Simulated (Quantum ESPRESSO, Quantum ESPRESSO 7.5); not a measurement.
# Ga2S2, layer by layer

What does each added layer of Ga2S2 bring in screening, and what does it do to the gap?

Method: plane-wave DFT, PBE, GBRV ultrasoft pseudopotentials (geometry by pw.x at PBE-D3(BJ), GBRV ultrasoft), in Quantum ESPRESSO 7.5.

**1. Starting point**

The cell holds 4 atoms: 2 S and 2 Ga. Its edges and angles: a = 3.588 Å, b = 3.588 Å, c = 21.439 Å, α = 90.0°, β = 90.0°, γ = 120.0°. It derives from Ga2S2. Vacuum lies along c.

**2. Variable-cell relaxation, 1 layer**

Cell and atoms are relaxed with a D3(BJ) correction; only the in-plane cell moves (cell_dofree = 2Dxy), and the cutoff is raised for the stress.

The input, n1.relax.in:

```
&control
  prefix = 'n1.relax'
  outdir = './out'
  pseudo_dir = './pseudo'
  nstep = 50
  forc_conv_thr = 0.0004
  calculation = 'vc-relax'
  etot_conv_thr = 1e-06
/
&system
  ibrav = 0
  nat = 4
  ntyp = 2
  ecutwfc = 50
  ecutrho = 250
  vdw_corr = 'grimme-d3'
  dftd3_version = 4
  occupations = 'smearing'
  smearing = 'fd'
  degauss = 0.004
/
&electrons
  conv_thr = 1e-09
  mixing_beta = 0.4
  electron_maxstep = 120
  mixing_mode = 'plain'
/
&ions
/
&cell
  cell_dofree = '2Dxy'
  press_conv_thr = 0.3
/
ATOMIC_SPECIES
  S   32.0600  s_pbe_v1.4.uspp.F.UPF
  Ga  69.7230  ga_pbe_v1.4.uspp.F.UPF
CELL_PARAMETERS angstrom
  3.58800000000000 0.00000000000000 0.00000000000000
  -1.79400000000000 3.10729914877857 0.00000000000000
  0.00000000000000 0.00000000000000 21.43875161038084
ATOMIC_POSITIONS crystal
  S   0.333333333333 0.666666666667 0.396478309674
  Ga  0.000000000000 0.000000000000 0.443093701435
  Ga  0.000000000000 0.000000000000 0.556906298565
  S   0.333333333333 0.666666666667 0.603521690326
K_POINTS automatic
  12 12 1 0 0 0
```

Run with:

```bash
$ OMP_NUM_THREADS=1 mpirun -n 4 pw.x -nk 4 -in n1.relax.in > n1.relax.out
```

Output:

```text
Program PWSCF v.7.5 starts
[citation notice left out]

     Parallel version (MPI & OpenMP), running on       4 processor cores
     Number of MPI processes:                 4
     Threads/MPI process:                     1

     MPI processes distributed on     1 nodes
[...]
Current dimensions of program PWSCF are:
     Max number of different atomic species (ntypx) = 10
     Max number of k-points (npk) =  40000
     Max angular momentum in pseudopotentials (lmaxx) =  4
     Message from routine setup:
     using ibrav=0 with symmetry is DISCOURAGED, use correct ibrav instead

     K-points division:     npool     =       4
     Subspace diagonalization in iterative solution of the eigenvalue problem:
     a serial algorithm will be used

     G-vector sticks info
     --------------------
     sticks:   dense  smooth     PW     G-vecs:    dense   smooth      PW
     Sum         793     637    187               107567    77091   12441

     Using Slab Decomposition

     bravais-lattice index     =            0
     lattice parameter (alat)  =       6.7803  a.u.
     unit-cell volume          =    1612.9897 (a.u.)^3
     number of atoms/cell      =            4
     number of atomic types    =            2
     number of electrons       =        50.00
     number of Kohn-Sham states=           30
     kinetic-energy cutoff     =      50.0000  Ry
     charge density cutoff     =     250.0000  Ry
     scf convergence threshold =      1.0E-09
     mixing beta               =       0.4000
     number of iterations used =            8  plain     mixing
     energy convergence thresh.=      1.0E-06
     force convergence thresh. =      4.0E-04
     press convergence thresh. =      3.0E-01
     Exchange-correlation=  SLA  PW   PBX  PBC
                           (   1   4   3   4   0   0   0)
     nstep                     =           50

     celldm(1)=   6.780337  celldm(2)=   0.000000  celldm(3)=   0.000000
     celldm(4)=   0.000000  celldm(5)=   0.000000  celldm(6)=   0.000000

     crystal axes: (cart. coord. in units of alat)
               a(1) = (   1.000000   0.000000   0.000000 )
               a(2) = (  -0.500000   0.866025   0.000000 )
               a(3) = (   0.000000   0.000000   5.975126 )

     reciprocal axes: (cart. coord. in units 2 pi/alat)
               b(1) = (  1.000000  0.577350 -0.000000 )
               b(2) = (  0.000000  1.154701  0.000000 )
               b(3) = (  0.000000 -0.000000  0.167360 )

     PseudoPot. # 1 for S  read from file:
     ./pseudo/s_pbe_v1.4.uspp.F.UPF
     Pseudo is Ultrasoft + core correction, Zval =  6.0
     Generated by new atomic code, or converted to UPF format
     Using radial grid of  907 points,  6 beta functions with:
                l(1) =   0
                l(2) =   0
                l(3) =   1
                l(4) =   1
                l(5) =   2
                l(6) =   2
     Q(r) pseudized with  8 coefficients,  rinner =    1.300   1.300   1.300
                                                       1.300   1.300

     PseudoPot. # 2 for Ga read from file:
     ./pseudo/ga_pbe_v1.4.uspp.F.UPF
     Pseudo is Ultrasoft + core correction, Zval = 19.0
     Generated by new atomic code, or converted to UPF format
     Using radial grid of  871 points,  6 beta functions with:
                l(1) =   0
                l(2) =   0
                l(3) =   1
                l(4) =   1
                l(5) =   2
                l(6) =   2
     Q(r) pseudized with  8 coefficients,  rinner =    1.250   1.250   1.250
                                                       1.250   1.250

     atomic species   valence    mass     pseudopotential
     S                 6.00    32.06000     S ( 1.00)
     Ga               19.00    69.72300     Ga( 1.00)

     12 Sym. Ops. (no inversion) found

   Cartesian axes

     site n.     atom                  positions (alat units)
         1        S      tau(   1) = (  -0.0000000   0.5773503   2.3690078  )
         2        Ga     tau(   2) = (   0.0000000   0.0000000   2.6475406  )
         3        Ga     tau(   3) = (   0.0000000   0.0000000   3.3275852  )
         4        S      tau(   4) = (  -0.0000000   0.5773503   3.6061181  )

     --------------------------------------------
     DFT-D3 Dispersion Correction (3-body terms):
     --------------------------------------------
       Reference C6 values for interpolation:

         atom   Coordination number   C6
         S          0.000           268.01
         S          0.995           261.99
         S          1.990           251.62
         Ga         0.000           967.50
         Ga         0.960           843.30
         Ga         1.931           515.75
         Ga         2.923           344.63

       Values used:

         atom   Coordination number  R0_AB[au]  C6      C8
         S          3.116            3.128    251.62  12327.26
         Ga         4.390            3.740    344.63  38742.75
         Ga         4.390            3.740    344.63  38742.75
         S          3.116            3.128    251.62  12327.26

         Molecular C6 ( Ry / a.u.^6 ) =      4729.62

     number of k points=    19  Fermi-Dirac smearing, width (Ry)=  0.0040
                       cart. coord. in units 2pi/alat
        k(    1) = (   0.0000000   0.0000000   0.0000000), wk =   0.0138889
        k(    2) = (   0.0000000   0.0962250   0.0000000), wk =   0.0833333
        k(    3) = (   0.0000000   0.1924501   0.0000000), wk =   0.0833333
        k(    4) = (   0.0000000   0.2886751   0.0000000), wk =   0.0833333
        k(    5) = (   0.0000000   0.3849002   0.0000000), wk =   0.0833333
        k(    6) = (   0.0000000   0.4811252   0.0000000), wk =   0.0833333
        k(    7) = (   0.0000000  -0.5773503   0.0000000), wk =   0.0416667
        k(    8) = (   0.0833333   0.1443376   0.0000000), wk =   0.0833333
        k(    9) = (   0.0833333   0.2405626   0.0000000), wk =   0.1666667
        k(   10) = (   0.0833333   0.3367877   0.0000000), wk =   0.1666667
[...]
k(   19) = (   0.3333333   0.5773503   0.0000000), wk =   0.0277778

     Dense  grid:   107567 G-vectors     FFT dimensions: (  36,  36, 216)

     Smooth grid:    77091 G-vectors     FFT dimensions: (  32,  32, 192)

     Estimated max dynamical RAM per process >     192.20 MB

     Estimated total dynamical RAM >     690.01 MB

     Initial potential from superposition of free atoms

     starting charge      47.9999, renormalised to      50.0000

     negative rho (up, down):  1.795E-04 0.000E+00
[...]
estimated scf accuracy    <       0.00009935 Ry

[...]
iteration #  8     ecut=    50.00 Ry     beta= 0.40
[...]
negative rho (up, down):  8.571E-05 0.000E+00

[...]
End of self-consistent calculation

[...]
the Fermi energy is    -0.5048 ev

!    total energy              =    -879.13438403 Ry
     estimated scf accuracy    <          2.4E-10 Ry
     smearing contrib. (-TS)   =      -0.00000000 Ry
     internal energy E=F+TS    =    -879.13438403 Ry

     The total energy is F=E-TS. E is the sum of the following terms:
     one-electron contribution =   -3692.28002234 Ry
     hartree contribution      =    1847.77225600 Ry
     xc contribution           =    -114.01640173 Ry
     ewald contribution        =    1079.45074685 Ry
     DFT-D3 Dispersion         =      -0.06096280 Ry

     convergence has been achieved in   8 iterations

     negative rho (up, down):  8.571E-05 0.000E+00

     Forces acting on atoms (cartesian axes, Ry/au):

     atom    1 type  1   force =     0.00000000    0.00000000   -0.00831221
     atom    2 type  2   force =     0.00000000    0.00000000   -0.01022316
     atom    3 type  2   force =     0.00000000   -0.00000000    0.01022316
     atom    4 type  1   force =     0.00000000    0.00000000    0.00831221

     Total force =     0.018634     Total SCF correction =     0.000132

     Computing stress (Cartesian axis) and pressure

     negative rho (up, down):  8.571E-05 0.000E+00
          total   stress  (Ry/bohr**3)                   (kbar)     P=        3.58
   0.00000255   0.00000000   0.00000000            0.38        0.00        0.00
   0.00000000   0.00000255   0.00000000            0.00        0.38        0.00
  -0.00000000   0.00000000   0.00006799           -0.00        0.00       10.00

     Energy error            =      1.5E-03 Ry
     Gradient error          =      1.0E-02 Ry/Bohr
     Cell gradient error     =      3.8E-01 kbar

     number of scf cycles    =   3
     number of bfgs steps    =   2

     enthalpy           old  =    -879.1329312171 Ry
     enthalpy           new  =    -879.1343840291 Ry

     CASE: enthalpy          _new < enthalpy          _old

     new trust radius        =       0.0205936210 bohr
     new conv_thr            =       0.0000000003 Ry

     new unit-cell volume =   1628.07976 a.u.^3 (   241.25653 Ang^3 )
     density =      1.40112 g/cm^3

CELL_PARAMETERS (angstrom)
   3.604744403  -0.000000000   0.000000000
  -1.802372202   3.121800228   0.000000000
   0.000000000   0.000000000  21.438751610

ATOMIC_POSITIONS (crystal)
S                0.3333333333        0.6666666667        0.3940251965
Ga               0.0000000000        0.0000000000        0.4441123718
Ga              -0.0000000000       -0.0000000000        0.5558876282
S                0.3333333333        0.6666666667        0.6059748035

[...]
NEW-OLD atomic charge density approx. for the potential
     New effective cutoffs (rho, wfc):  249.90   49.94

     negative rho (up, down):  9.064E-05 0.000E+00

     total cpu time spent up to now is      105.7 secs

     per-process dynamical memory:   112.1 Mb

[...]
!    total energy              =    -879.13478740 Ry
[...]
Total force =     0.017373     Total SCF correction =     0.000036
[...]
number of bfgs steps    =   3
[...]
new trust radius        =       0.0226529831 bohr
[...]
!    total energy              =    -879.13521815 Ry
[...]
Total force =     0.013380     Total SCF correction =     0.000010
[...]
number of bfgs steps    =   4
[...]
new trust radius        =       0.0339794747 bohr
[...]
!    total energy              =    -879.13563765 Ry
[...]
Total force =     0.005407     Total SCF correction =     0.000060
[...]
number of bfgs steps    =   5
[...]
new trust radius        =       0.0175993849 bohr
[...]
!    total energy              =    -879.13572915 Ry
[...]
Total force =     0.000460     Total SCF correction =     0.000052
[...]
number of bfgs steps    =   6
[...]
new trust radius        =       0.0046004456 bohr
[...]
!    total energy              =    -879.13575436 Ry
[...]
Total force =     0.001605     Total SCF correction =     0.000006
[...]
number of bfgs steps    =   7
[...]
new trust radius        =       0.0050604902 bohr
[...]
Self-consistent Calculation

     iteration #  1     ecut=    50.00 Ry     beta= 0.40
     Davidson diagonalization with overlap
     ethr =  1.00E-06,  avg # of iterations =  3.0

     Threshold (ethr) on eigenvalues was too large:
     Diagonalizing with lowered threshold

     Davidson diagonalization with overlap
     ethr =  4.55E-09,  avg # of iterations =  6.2

     negative rho (up, down):  7.865E-05 0.000E+00

     total cpu time spent up to now is      267.0 secs

     total energy              =    -879.13577695 Ry
     estimated scf accuracy    <       0.00000326 Ry

[...]
iteration #  8     ecut=    50.00 Ry     beta= 0.40
[...]
negative rho (up, down):  8.259E-05 0.000E+00

[...]
End of self-consistent calculation

          k = 0.0000 0.0000 0.0000 (  9673 PWs)   bands (ev):

   -95.3643 -95.3643 -95.3633 -95.3633 -95.3266 -95.3120 -15.9772 -15.8387
   -15.8387 -15.7802 -15.7802 -15.7568 -15.7568 -15.7050 -15.6098 -15.6098
   -15.0987 -14.7861  -7.7531  -5.0520  -2.6247  -2.6247  -2.5278  -2.5278
    -1.8712   0.7662   1.8362   3.5822   3.5822   3.9776

          k = 0.0000 0.0959 0.0000 (  9661 PWs)   bands (ev):

   -95.3643 -95.3643 -95.3633 -95.3633 -95.3266 -95.3120 -15.9820 -15.8602
   -15.8366 -15.8296 -15.7759 -15.7588 -15.7548 -15.6757 -15.6103 -15.6003
   -15.0013 -14.7063  -7.7028  -5.0471  -3.1274  -3.0037  -2.7357  -2.6262
    -1.8026   1.1654   2.2152   3.2458   3.7168   4.0825

          k = 0.0000 0.1917 0.0000 (  9667 PWs)   bands (ev):

   -95.3644 -95.3643 -95.3633 -95.3633 -95.3266 -95.3121 -16.0037 -15.9010
   -15.8920 -15.8320 -15.7643 -15.7642 -15.7481 -15.6596 -15.6116 -15.5710
   -14.7405 -14.4797  -7.5873  -5.1731  -4.0878  -3.7997  -3.0135  -2.8748
    -1.7679   1.7181   2.1053   3.4658   3.9872   4.0013

          k = 0.0000 0.2876 0.0000 (  9645 PWs)   bands (ev):

   -95.3644 -95.3644 -95.3633 -95.3633 -95.3266 -95.3121 -16.0434 -15.9621
   -15.9035 -15.8281 -15.7718 -15.7482 -15.7365 -15.6600 -15.6133 -15.5388
   -14.3672 -14.1430  -7.5530  -5.8378  -4.9188  -4.0496  -3.3467  -3.1769
    -1.8700   1.4337   1.7438   3.7794   3.7898   4.2024

          k = 0.0000 0.3834 0.0000 (  9635 PWs)   bands (ev):

   -95.3644 -95.3644 -95.3633 -95.3632 -95.3266 -95.3121 -16.0824 -16.0071
   -15.9035 -15.8264 -15.7792 -15.7322 -15.7225 -15.6642 -15.6148 -15.5139
   -13.9424 -13.7573  -7.8415  -6.7405  -5.1996  -3.8907  -3.6413  -3.4465
    -2.2006   0.9846   1.4204   3.4007   3.4848   4.2351

          k = 0.0000 0.4793 0.0000 (  9606 PWs)   bands (ev):

   -95.3644 -95.3643 -95.3633 -95.3632 -95.3266 -95.3121 -16.1086 -16.0345
   -15.9013 -15.8262 -15.7846 -15.7206 -15.7111 -15.6678 -15.6157 -15.4983
   -13.5719 -13.4258  -8.3121  -7.4386  -4.9902  -3.8384  -3.6847  -3.6279
    -2.6859   0.7986   1.1114   3.0136   3.1890   4.1920

[...]
the Fermi energy is    -0.5390 ev

!    total energy              =    -879.13577806 Ry
     estimated scf accuracy    <          3.4E-12 Ry
     smearing contrib. (-TS)   =      -0.00000000 Ry
     internal energy E=F+TS    =    -879.1
```

Wall time 7.7 min (4 MPI ranks of Arm Neoverse V1, shared host); peak memory 0.87 GiB; 31 min of CPU time.

Step by step:

| step | energy less that of the first step (eV) | largest force (eV/Å) | volume (Å³) |
| --- | --- | --- | --- |
| 1 | 0.0000 | 0.8490 | 239.02 |
| 2 | -0.0428 | 0.5443 | 239.92 |
| 3 | -0.0625 | 0.2628 | 240.96 |
| 4 | -0.0680 | 0.2857 | 241.26 |
| 5 | -0.0739 | 0.2303 | 241.46 |
| 6 | -0.0796 | 0.0959 | 241.58 |
| 7 | -0.0808 | 0.0076 | 241.41 |
| 8 | -0.0812 | 0.0272 | 241.15 |
| 9 | -0.0815 | 0.0407 | 240.84 |
| 10 | -0.0819 | 0.0461 | 240.39 |
| 11 | -0.0823 | 0.0389 | 239.71 |
| 12 | -0.0825 | 0.0171 | 239.13 |
| 13 | -0.0825 | 0.0065 | 239.10 |
| 14 | -0.0825 | 0.0064 | 239.10 |

| cell as run | before | after | change |
| --- | --- | --- | --- |
| a (Å) | 3.588 | 3.589 | +0.0 % |
| b (Å) | 3.588 | 3.589 | +0.0 % |

The atoms that moved most (Å, along periodic axes as changes of fractional coordinates times the final cell, across vacuum about the mean position):

```csv
atom,dx,dy,dz,length
S1,0.000,0.000,-0.101,0.101
S4,0.000,0.000,0.101,0.101
Ga3,0.000,0.000,0.006,0.006
Ga2,0.000,0.000,-0.006,0.006
```

Final coordinates:

```xyz
4
Lattice="3.5886 0.0000 0.0000 -1.7943 3.1078 0.0000 0.0000 0.0000 21.4388" Properties=species:S:1:pos:R:3
S     0.0000    2.0719    8.3986
Ga    0.0000    0.0000    9.4937
Ga    0.0000    0.0000   11.9451
S     0.0000    2.0719   13.0401
```

 The last row is no step: it is a fresh SCF in the final cell with a new plane-wave basis, -0 meV from the row before.

Numbers from this step:

* free energy: -11961.2527 eV
* Fermi energy: -0.4572 eV

[end of part 1 of 7]

[Logs are printed without paths, hosts, clocks, repeated set-up lines and the standing remarks that a program may print on its own settings, such as how far it seeks lower states.]

[Hosts, paths, dates, database ids (printed as entryN), source tags and the programs' standing remarks are cut or masked in the printed files.]

[Maps of the electrostatic potential energy from the unnamed code leave out the sawtooth potential of an applied field or a dipole correction, so their vacuum need not be flat; planar profiles and work functions include it.]
